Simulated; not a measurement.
**Bands, cutoff and cost in G0W0 for Sb2Ru (Pnnm)**

Wanted: a G0W0 gap for Sb2Ru (Pnnm) that is converged in bands and cutoff, or an estimate of the limit.

Method: G0W0 on r2SCAN, plane waves, PAW.

**1. Starting point**

The structure is orthorhombic, space group Pnnm (No. 58). Conventional cell: a = 5.951 Å, b = 6.674 Å, c = 3.179 Å, α = 90.00°, β = 90.00°, γ = 90.00°. Nearest to Sb lie 3 Ru at 2.63 to 2.65 Å and 1 Sb at 2.86 Å. Ru has 6 Sb at 2.63 to 2.65 Å nearest. Farther neighbours are not listed.

Coordinates:

```cif
data_structure
_symmetry_space_group_name_H-M 'Pnnm'
_symmetry_Int_Tables_number 58
_cell_length_a 5.9514
_cell_length_b 6.6743
_cell_length_c 3.1790
_cell_angle_alpha 90.000
_cell_angle_beta 90.000
_cell_angle_gamma 90.000
_cell_volume 126.27
loop_
_atom_site_label
_atom_site_type_symbol
_atom_site_symmetry_multiplicity
_atom_site_Wyckoff_symbol
_atom_site_fract_x
_atom_site_fract_y
_atom_site_fract_z
_atom_site_occupancy
Sb1 Sb 4 g 0.18120 0.35900 0.00000 1
Ru1 Ru 2 a 0.00000 0.00000 0.00000 1
```

The cell and positions come from the Crystallography Open Database and are kept as given unless a step says otherwise. Spin-orbit coupling is left out unless a step names it.

**2. 330 empty bands, screening to 110 eV**

Now the one-shot GW correction: screening in the RPA, then the self-energy of the levels asked for. This step takes hard PAW files.

input.yaml reads:

```yaml
crystal:
  lattice:
    - [5.9514, 0.0, 0.0]
    - [0.0, 6.6743, 0.0]
    - [0.0, 0.0, 3.179]
  atoms:
    - { symbol: Sb, position: [0.1812, 0.359, 0.0] }
    - { symbol: Sb, position: [0.8188, 0.641, 0.0] }
    - { symbol: Sb, position: [0.6812, 0.141, 0.5] }
    - { symbol: Sb, position: [0.3188, 0.859, 0.5] }
    - { symbol: Ru, position: [0.0, 0.0, 0.0] }
    - { symbol: Ru, position: [0.5, 0.5, 0.5] }
kpoints:
  mp_grid: { grid: [4, 4, 6] }
hamiltonian:
  xc: r2scan
  pseudopotentials: { kind: paw, source: dft }
scf:
  occupations: { method: fixed }
gw:
  n_empty_bands: 330
  ecut_chi: 110.0
  qp_bands: [v2, c2]
  qp_kpoints: band_edges
  screening: { model: contour_deformation }
```

Launch:

```sh
$ dft run input.yaml --threads 4 --pin off --max-ram 138240MiB --backend cuda --events-out ev --progress --plain --runs-dir out --devices 1 --max-vram 26GiB
```

Numbers of over 12 decimals in the logs are rounded to 6 here.

The program printed:

```text
GPUs: using 1 of 1 available (devices: 1).
Engine: dft, x86_64-unknown-linux-gnu
Pseudopotentials: kind: paw
Pseudopotential: Sb, paw, valence charge 21, recommended cutoff 460 eV (normal), Sb.paw
Pseudopotential: Ru, paw, valence charge 16, recommended cutoff 990 eV (meta_gga), Ru.paw
Functional definition: r2SCAN
  parameter k0 = 0.174
  parameter k1 = 0.065
  parameter a1 = 4.9479
  exchange = r2scan_x(k0 = k0, k1 = k1, a1 = a1)
  correlation = r2scan_c
device memory: the entry about to start is reckoned to put 5.7 GiB on a device that reports 44.5 GiB free (of which the cap on the GPU budget leaves the run 26.0 GiB)
GPU FFT provider: cuFFT
GPU libraries: cuBLAS 13.8.2, cuFFT 12.4.0, cuSOLVER 12.3.4
Crystal: 6 atoms, lattice volume = 126.274 Å³
Basis set: ecut = 990 eV, 8909 PW (Γ), exchange–correlation on 300×360×160 points (64 copies of the dense FFT grid, shifted against one another)
Bands: 70, of which v1, the nominal top of the filled ones, is band 58 counted from 1 (57 counted from 0)
Symmetry: 8 space group operations
Space group: Pnnm (ITA 58), of the structure as read, at distance tolerance 5.0e-5 Å
k-points: 36 of 96
Non-local potential: Sb, projectors of the file, l = 0: 2, l = 1: 4, l = 2: 3, l = 3: 2
Non-local potential: Ru, projectors of the file, l = 0: 3, l = 1: 2, l = 2: 2, l = 3: 2
PAW form: soft (Blöchl's): semilocal exchange-correlation on the pseudo side does not see the compensation charge
PAW frozen core: Sb, regenerated for the run's functional (the file was generated under x = pbe(κ = 0.804, μ = 0.219515), c = pbe(β = 0.066725))
PAW frozen core: Ru, regenerated for the run's functional (the file was generated under x = pbe(κ = 0.804, μ = 0.219515), c = pbe(β = 0.066725))
PAW one-centre angular grid: Sb, 590 points (default); XC on 224 Gauss nodes
PAW one-centre angular grid: Ru, 590 points (default); XC on 160 Gauss nodes
Initial density: superposition of atomic densities (chi_scale 0.1, normalization cell, long waves kept (reshape's long-wave potential 0.00 eV rms))
Initial wavefunctions: pseudopotential atomic-orbital guess
GPU buffer pool allocated for 270000 grid points (all kernels)
GPU transforms: local potential and band sums: pruned to the plane-wave sphere, on 64×72×36
Functional: x = r2scan, c = r2scan; τ floored in thin density (d = 2e-4 eV/Å³)
SCF iter   1: F=—  HF=-48876.662101 eV  |F-HF|=—  |Δ(HF+E_count)|=         —  Δρ=6.54e-2  dr2=4.71e0  dr2_τ=1.66e0  ethr=3.10e-3  ⟨swp⟩=4.7  Hψ=8020  notcnv=0  defer=357
preconditioner: auto → Resta (q_TF=auto, 2.690 Å⁻¹)  ε∞=6.0  [insulator: Δε(μ)=0.603 eV  Ē_g=8.899 eV  n_scr=38 (ndim 8)  ℏωp=19.8 eV  f_vac=0.000  ε∞_Penn≈6.0]
SCF iter   2: F=—  HF=-48876.255869 eV  |F-HF|=—  |Δ(HF+E_count)|=   4.06e-1  Δρ=2.87e-2  dr2=1.57e0  dr2_τ=1.76e0  ethr=3.10e-3  ⟨swp⟩=3.0  Hψ=4702  notcnv=0  defer=354
SCF iter   3: F=—  HF=-48876.119199 eV  |F-HF|=—  |Δ(HF+E_count)|=   1.37e-1  Δρ=1.96e-2  dr2=3.62e-1  dr2_τ=5.74e-2  ethr=1.35e-3  ⟨swp⟩=2.0  Hψ=2757  notcnv=0  defer=358
SCF iter   4: F=—  HF=-48876.150710 eV  |F-HF|=—  |Δ(HF+E_count)|=   3.15e-2  Δρ=3.87e-3  dr2=1.91e-2  dr2_τ=6.35e-4  ethr=3.12e-4  ⟨swp⟩=2.8  Hψ=3543  notcnv=0  defer=360
SCF iter   5: F=—  HF=-48876.154582 eV  |F-HF|=—  |Δ(HF+E_count)|=   3.87e-3  Δρ=7.86e-4  dr2=8.36e-4  dr2_τ=6.26e-5  ethr=1.65e-5  ⟨swp⟩=3.1  Hψ=4061  notcnv=0  defer=360
SCF iter   6: F=—  HF=-48876.155016 eV  |F-HF|=—  |Δ(HF+E_count)|=   4.33e-4  Δρ=2.16e-4  dr2=5.58e-5  dr2_τ=4.77e-6  ethr=7.20e-7  ⟨swp⟩=2.0  Hψ=4002  notcnv=0  defer=360
SCF iter   7: F=—  HF=-48876.155050 eV  |F-HF|=—  |Δ(HF+E_count)|=   3.45e-5  Δρ=4.69e-5  dr2=2.56e-6  dr2_τ=2.59e-6  ethr=4.81e-8  ⟨swp⟩=2.7  Hψ=3955  notcnv=0  defer=326
SCF iter   8: F=—  HF=-48876.155051 eV  |F-HF|=—  |Δ(HF+E_count)|=   1.39e-6  Δρ=9.89e-6  dr2=1.19e-7  dr2_τ=1.95e-8  ethr=2.21e-9  ⟨swp⟩=2.2  Hψ=3778  notcnv=0  defer=329
SCF iter   9: F=-48876.155052 eV  HF=-48876.155052 eV  |F-HF|=2.99e-9  |Δ(HF+E_count)|=   1.06e-7  Δρ=2.20e-6  dr2=6.89e-9  dr2_τ=3.27e-10  ethr=8.62e-11  ⟨swp⟩=10.1  Hψ=9655  notcnv=0
SCF 1 converged in 9 iterations: F = -48876.155052 eV  dr2 = 6.89e-9
  greatest PAW one-centre occupation: 1.000 electrons in one spin orbital (limit 2), on the Ru atom at site 5 (counted from 0), in its partial waves of l = 0
device memory: the entry about to start is reckoned to put 5.9 GiB (of the 6.3 GiB reckoned in all, the device holds 0.4 GiB already) on a device that reports 44.1 GiB free (of which the cap on the GPU budget leaves the run 25.6 GiB)
NSCF: frozen V_eff on 36 k-points
the band table was solved once the SCF had ended and its energy, with any forces and stress, was formed, with the checks that follow a solve (9349 applications of the Hamiltonian). They found nothing against the state; the energy, forces and stress were not computed again (output.eigenvalues in the input reference)
device memory: the entry about to start is reckoned to put 7.2 GiB on a device that reports 44.5 GiB free (of which the cap on the GPU budget leaves the run 26.0 GiB)
NSCF: frozen V_eff on 36 k-points
G₀W₀ screening: q 1/36
[... further progress lines ...]
SCF converged after 9 iterations
Free energy (F): -48876.155052 eV
Harris-Foulkes:  -48876.155052 eV  (|F-HF|=2.99e-9)
Internal energy: -48876.155052 eV  (E = F + TS)
E sigma→0 (E₀):  -48876.155052 eV
Fermi energy:    16.162264 eV
--- Per-component energies (eV) ---
  E_band       = -2665.085225
  E_kinetic    = 2975.045290
  E_local      = -17672.818462  (includes V_loc(G=0)·N_el)
  E_nonlocal   = 922.046031
  E_hartree    = 7403.708991
  E_xc         = -4159.624082
  E_vxc        = -1522.005245  (∫ρ·V_xc dr)
  E_paw        = -21669.009903  (= ΣΔE_a)
  E_vpaw       = -2274.029205  (= ΣTr[D̂ρ^β])
  E_aug_tail   = -0.000006  (compensation charges beyond the density's cutoff)
  E_vtau       = 99.255198  (kinetic-family band-sum trace: ∫τ·v_τ [+ j·A + Jᵃ·Aᵃ] dr)
  E_ewald      = -16674.152649
  E_core_change = -1.350261  (= ΣΔE_core)
  E_smearing   = -0.000000  (= −TS)
  E_closure    = -0.000000  (closes the sum)
  Σ components = -48876.155052   (vs F -48876.155052, Δ=0.00e0)
--- Band table (eV; the first three rows and the last of 36) ---
  k-point 0: bands = [... 54 lower, 14.9053, 15.3780, 15.4153, 15.4454, 18.1235, 18.7545, 19.9378, 20.4001, ... 8 higher]
  k-point 1: bands = [... 54 lower, 14.8132, 14.9703, 15.1556, 15.3534, 16.8239, 18.1680, 18.6044, 19.6188, ... 8 higher]
  k-point 2: bands = [... 54 lower, 14.6452, 14.9361, 15.0217, 15.3545, 16.3957, 16.9623, 18.0676, 18.4387, ... 8 higher]
  k-point 35: bands = [... 54 lower, 14.4880, 14.4880, 16.1623, 16.1623, 16.9775, 16.9775, 18.7902, 18.7902, ... 8 higher]
--- G₀W₀: contour deformation, 9 samples at zero and on the imaginary axis and 1 off it, 96 q-points, 330 empty bands' worth ---
  eigenvalues of the whole cell's RPA ε∞ on this k-mesh (on a slab, of 1 + 4πα/V) = 16.8084, 20.5523, 26.2207; static W/v taken at q = 0 is 0.049238
  gw.qp_kpoints: band_edges: 36 of 36 stored k-points solved, in 2 passes; an edge of the gap read off the rows below is read off those points alone
    ik  band        ε_KS         Σx   Σc(E_QP)       V_xc       Z   E_QP_lin       E_QP  E_QP is
     0    57     15.4153   -27.3001     3.8130   -23.9680  0.6994    15.8897    15.8962  root
     0    58     15.4454   -25.1275     2.5162   -23.0236  0.7215    15.8541    15.8576  root
     0    59     18.1235   -19.2871    -3.2129   -23.0135  0.7452    18.6429    18.6369  root
     0    60     18.7545    -9.9738    -3.9330   -13.9449  0.7826    18.7926    18.7925  root
     1    57     15.1556   -25.3050     3.5537   -22.1383  0.7024    15.5380    15.5427  root
     1    58     15.3534   -24.7422     2.4522   -22.6827  0.7219    15.7420    15.7461  root
     1    59     16.8239   -13.8499    -3.1649   -17.2137  0.7625    17.0234    17.0228  root
     1    60     18.1680   -18.4479    -3.2495   -22.1689  0.7471    18.6442    18.6393  root
     2    57     15.0217   -19.4790     1.9247   -17.6486  0.7477    15.1156    15.1159  root
     2    58     15.3545   -24.5426     2.4373   -22.4828  0.7218    15.7283    15.7319  root
     2    59     16.3957   -18.6880    -3.0426   -22.2114  0.7268    16.8809    16.8764  root
     2    60     16.9623   -15.1299    -3.3209   -18.7293  0.7537    17.2428    17.2408  root
     3    57     15.3982   -22.2697     2.3405   -20.1604  0.7357    15.6279    15.6294  root
     3    58     15.3982   -22.2697     2.3405   -20.1604  0.7357    15.6279    15.6294  root
     3    59     16.9082   -18.5806    -3.5085   -22.5710  0.7223    17.3974    17.3900  root
     3    60     16.9082   -18.5806    -3.5085   -22.5710  0.7223    17.3974    17.3900  root
     4    57     15.3476   -26.9813     3.8416   -23.6032  0.6972    15.8042    15.8112  root
     4    58     15.4388   -24.1916     2.5215   -22.0215  0.7246    15.7873    15.7902  root
     4    59     18.2620   -17.8134    -3.3614   -21.6077  0.7516    18.6989    18.6949  root
     4    60     18.8485   -12.3725    -3.7159   -16.2052  0.7756    18.9656    18.9653  root
     5    57     15.6078   -24.4343     2.7250   -22.0605  0.7251    15.9562    15.9590  root
     5    58     15.8051   -17.3823     1.1469   -16.1813  0.7759    15.7510    15.7511  root
     5    59     17.1198   -14.2405    -3.1629   -17.6178  0.7598    17.3351    17.3342  root
     5    60     18.3393   -12.5401    -3.6135   -16.2720  0.7721    18.4578    18.4576  root
[...]
34    57     15.6835   -19.2288     1.6508   -17.6275  0.7575    15.7330    15.7330  root
    34    58     15.6835   -19.2288     1.6508   -17.6275  0.7575    15.7330    15.7330  root
    34    59     16.7875   -17.7393    -3.4263   -21.5903  0.7362    17.2156    17.2122  root
    34    60     16.7875   -17.7393    -3.4263   -21.5903  0.7362    17.2156    17.2122  root
    35    57     16.1623   -16.8505     0.9359   -15.8305  0.7797    16.0781    16.0782  root
    35    58     16.1623   -16.8505     0.9359   -15.8305  0.7797    16.0781    16.0782  root
    35    59     16.9775   -19.4243    -3.7598   -23.7120  0.7142    17.5156    17.5054  root
    35    60     16.9775   -19.4243    -3.7598   -23.7120  0.7142    17.5156    17.5054  root
```

Elapsed: 3.3 min, on 1 × NVIDIA H100 80GB HBM3 (shared by 3 runs) with 4 threads of AMD EPYC 7R13 (Zen 3), shared host; peak memory 4.9 GiB.

The column dr2 measures how far the density is from self-consistency, as an energy; F and HF (Harris–Foulkes) agree once it is small.

This step gave:

```
bands summed                                 : 388
RPA ε∞ on this mesh (eigenvalues)            : 16.81, 20.55, 26.22
plane waves in the screening matrix          : 333
q-points in the mesh                         : 96
G0W0 gap on the mesh                         : 0.7983 eV
k of the valence top                         : -0.5, -0.5, -0.5
k of the conduction bottom                   : 0, 0, 0.3333
starting gap on the mesh                     : 0.2334 eV
Z at the valence top                         : 0.7797
Z at the conduction bottom                   : 0.7268
least direct G0W0 gap on the computed points : 1.130 eV
```

The gap on the mesh goes from 0.23 eV to 0.80 eV, a correction of +0.56 eV. Between the two edge states, bare exchange in place of the xc potential would open the gap by 4.54 eV, and correlation takes back 3.98 eV.

**3. 750 empty bands, screening to 190 eV**

Another rung: the empty bands reach about as high as the screening cutoff, so the two stay in balance.

input.yaml, as its differences from that of step 2:

```diff
@@ -20,4 +20,4 @@
 gw:
-  n_empty_bands: 330
-  ecut_chi: 110.0
+  n_empty_bands: 750
+  ecut_chi: 190.0
   qp_bands: [v2, c2]
```

The program printed:

```text
GPUs: using 1 of 1 available (devices: 1).
[...]
GPU FFT provider: cuFFT
GPU libraries: cuBLAS 13.8.2, cuFFT 12.4.0, cuSOLVER 12.3.4
Crystal: 6 atoms, lattice volume = 126.274 Å³
Basis set: ecut = 990 eV, 8909 PW (Γ), exchange–correlation on 300×360×160 points (64 copies of the dense FFT grid, shifted against one another)
Bands: 70, of which v1, the nominal top of the filled ones, is band 58 counted from 1 (57 counted from 0)
Symmetry: 8 space group operations
[...]
k-points: 36 of 96
[...]
GPU buffer pool allocated for 270000 grid points (all kernels)
[...]
SCF iter   1: F=—  HF=-48876.662101 eV  |F-HF|=—  |Δ(HF+E_count)|=         —  Δρ=6.54e-2  dr2=4.71e0  dr2_τ=1.66e0  ethr=3.10e-3  ⟨swp⟩=4.7  Hψ=8020  notcnv=0  defer=357
[...]
SCF iter   9: F=-48876.155052 eV  HF=-48876.155052 eV  |F-HF|=2.99e-9  |Δ(HF+E_count)|=   1.06e-7  Δρ=2.20e-6  dr2=6.89e-9  dr2_τ=3.27e-10  ethr=8.62e-11  ⟨swp⟩=10.1  Hψ=9655  notcnv=0
SCF 1 converged in 9 iterations: F = -48876.155052 eV  dr2 = 6.89e-9
[...]
NSCF: frozen V_eff on 36 k-points
[...]
G₀W₀ screening: q 1/36
[... further progress lines ...]
SCF converged after 9 iterations
Free energy (F): -48876.155052 eV
[...]
Internal energy: -48876.155052 eV  (E = F + TS)
E sigma→0 (E₀):  -48876.155052 eV
Fermi energy:    16.162264 eV
[...]
--- Band table (eV; the first three rows and the last of 36) ---
  k-point 0: bands = [... 54 lower, 14.9053, 15.3780, 15.4153, 15.4454, 18.1235, 18.7545, 19.9378, 20.4001, ... 8 higher]
  k-point 1: bands = [... 54 lower, 14.8132, 14.9703, 15.1556, 15.3534, 16.8239, 18.1680, 18.6044, 19.6188, ... 8 higher]
  k-point 2: bands = [... 54 lower, 14.6452, 14.9361, 15.0217, 15.3545, 16.3957, 16.9623, 18.0676, 18.4387, ... 8 higher]
  k-point 35: bands = [... 54 lower, 14.4880, 14.4880, 16.1623, 16.1623, 16.9775, 16.9775, 18.7902, 18.7902, ... 8 higher]
[...]
0    57     15.4153   -27.3001     3.5829   -23.9680  0.6946    15.6640    15.6661  root
     0    58     15.4454   -25.1275     2.2888   -23.0236  0.7160    15.6293    15.6303  root
     0    59     18.1235   -19.2871    -3.4585   -23.0135  0.7409    18.3929    18.3913  root
     0    60     18.7545    -9.9738    -4.0883   -13.9449  0.7821    18.6374    18.6372  root
     1    57     15.1556   -25.3050     3.3429   -22.1383  0.6982    15.3309    15.3319  root
     1    58     15.3534   -24.7422     2.2274   -22.6827  0.7173    15.5202    15.5212  root
     1    59     16.8239   -13.8499    -3.3405   -17.2137  0.7593    16.8472    16.8472  root
     1    60     18.1680   -18.4479    -3.4837   -22.1689  0.7431    18.4062    18.4052  root
[...]
35    57     16.1623   -16.8505     0.7701   -15.8305  0.7783    15.9115    15.9124  root
    35    58     16.1623   -16.8505     0.7701   -15.8305  0.7783    15.9115    15.9124  root
    35    59     16.9775   -19.4243    -3.9807   -23.7120  0.7078    17.2881    17.2844  root
    35    60     16.9775   -19.4243    -3.9807   -23.7120  0.7078    17.2881    17.2844  root
```

Elapsed: 6.9 min, on 1 × NVIDIA H100 80GB HBM3 (shared by 3 runs) with 4 threads; peak memory 10 GiB; 13 min of CPU time.

This step gave:

```yaml
bands_summed: 808
rpa_eps_infinity_on_this_mesh_eigenvalues: 16.78, 20.52, 26.17
plane_waves_in_the_screening_matrix: 769
q_points_in_the_mesh: 96
g0w0_gap_on_the_mesh: 0.7570 eV
k_of_the_valence_top: -0.5, -0.5, -0.5
k_of_the_conduction_bottom: 0, 0, 0.3333
starting_gap_on_the_mesh: 0.2334 eV
z_at_the_valence_top: 0.7783
z_at_the_conduction_bottom: 0.7206
least_direct_g0w0_gap_on_the_computed_points: 1.130 eV
```

Against the run with 4×4×6 mesh, 330 empty bands, screening to 110 eV, hard PAW files, the gap moves by −0.04 eV.

(Continued in part 2 of 2.)

[Paths, hosts, dates, memory and timing lines, banners, echoed tables and standing remarks are left out of the program output.]

[Logs are printed without paths, hosts, clocks, repeated set-up lines and the standing remarks that a program may print on its own settings, such as how far it seeks lower states.]

[Runs of the session that timed out or met a known fault of the program may be left out.]

[Cells called generated may have been cut or substituted from an entry of the Crystallography Open Database or the Materials Project.]

[Hosts, paths, dates, database ids (printed as entryN), source tags and the programs' standing remarks are cut or masked in the printed files.]
